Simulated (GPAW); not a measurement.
## Al2SeTe monolayer: dipole along the normal against field, fitted and tested on a withheld row

System: Al2SeTe monolayer, 1 Te, 2 Al and 1 Se in the cell. Cell as run: a = 3.950, b = 3.950, c = 21.026 Å, angles 90.0, 90.0, 120.0°, 4 atoms. From the study “Screening of a field by Al2SeTe monolayer”.

Method: GPAW, PAW setups; layer in a repeated cell with vacuum, relaxation of atoms and in-plane cell; induced dipole against applied field (GPAW 26.7.0). Settings shared by all rows: cutoff 400 eV. The levels nearest the Fermi level on the mesh lie 1.72 eV apart, so the slab is gapped there: the smearing puts the Fermi level inside the gap, and from either face the ionisation energy is the work function plus 0.84 eV. Both are Kohn-Sham levels on the mesh, and semilocal gaps are too small, so the affinity tends to come out too large and the ionisation energy too small. The relaxation of atoms and cell ran in a fully periodic cell without the dipole layer, so the atoms of this polar layer felt a small spurious field. The layer's cell and atoms come from the relaxation; spin-orbit coupling and temperature are left out.

Results; the value marked ? is withheld:

| field (V/Å) | dipole along the normal (e·Å) |
| --- | --- |
| -0.2 | ? |
| -0.1 | -0.0661 |
| -0.05 | -0.0397 |
| 0 | -0.0135 |
| 0.05 | 0.0132 |
| 0.1 | 0.0396 |
| 0.2 | 0.0925 |
| 0.3 | 0.1455 |

Q: What dipole along the normal should the row at field = -0.2 V/Å hold? Fit a suitable law to the other rows.

**Law.** In a weak field the induced dipole is proportional to the field, so the points should lie on a straight line whose intercept is the permanent dipole. In symbols, p = c0 + c1 F, with dipole along the normal in e·Å.

**Fit.** Least squares on 7 rows: the means are 0.0714286 for F and 0.0245 for the value; the sums about the means are Sxx = 0.119286 and Sxy = 0.063115. So c1 = Sxy/Sxx = 0.529108 and c0 = 0.0245 − c1 × 0.0714286 = -0.013293.

| field (V/Å) | computed | fit | computed − fit |
| --- | --- | --- | --- |
| -0.1 | -0.0661 | -0.06620 | 0.00010 |
| -0.05 | -0.0397 | -0.03975 | 0.00005 |
| 0 | -0.0135 | -0.01329 | -0.00021 |
| 0.05 | 0.0132 | 0.01316 | 0.00004 |
| 0.1 | 0.0396 | 0.03962 | -0.00002 |
| 0.2 | 0.0925 | 0.09253 | -0.00003 |
| 0.3 | 0.1455 | 0.14544 | 0.00006 |

The slope, 0.529 e Å²/V, is the response of the cell; times 14.40 eV Å it is a polarisability volume α of 7.62 Å³. Over the cell's area of 13.51 Å², 4πα/A = 7.09 Å, which in a slab model is d (1 − 1/ε).

**Prediction.** At field = -0.2 V/Å the law predicts -0.11911 e·Å. The computed value is -0.1189 e·Å, 0.00021 above the prediction (0.2 % of it). The row lies beyond the fitted rows, so this is an extrapolation. The miss is 2.3 times the rms residual of the fit, 0.00009.

Wall times in the study that this comes from, which may hold more runs than are used here (GPAW, whole script, PBE, Al2TeSe, 4 atoms, k-mesh 9×9, cutoff 400 eV): 8 runs, 24 to 76 s each, on 1 thread of Arm Neoverse V1, shared host.

[Hosts, paths, dates, database ids (printed as entryN), source tags and the programs' standing remarks are cut or masked in the printed files.]
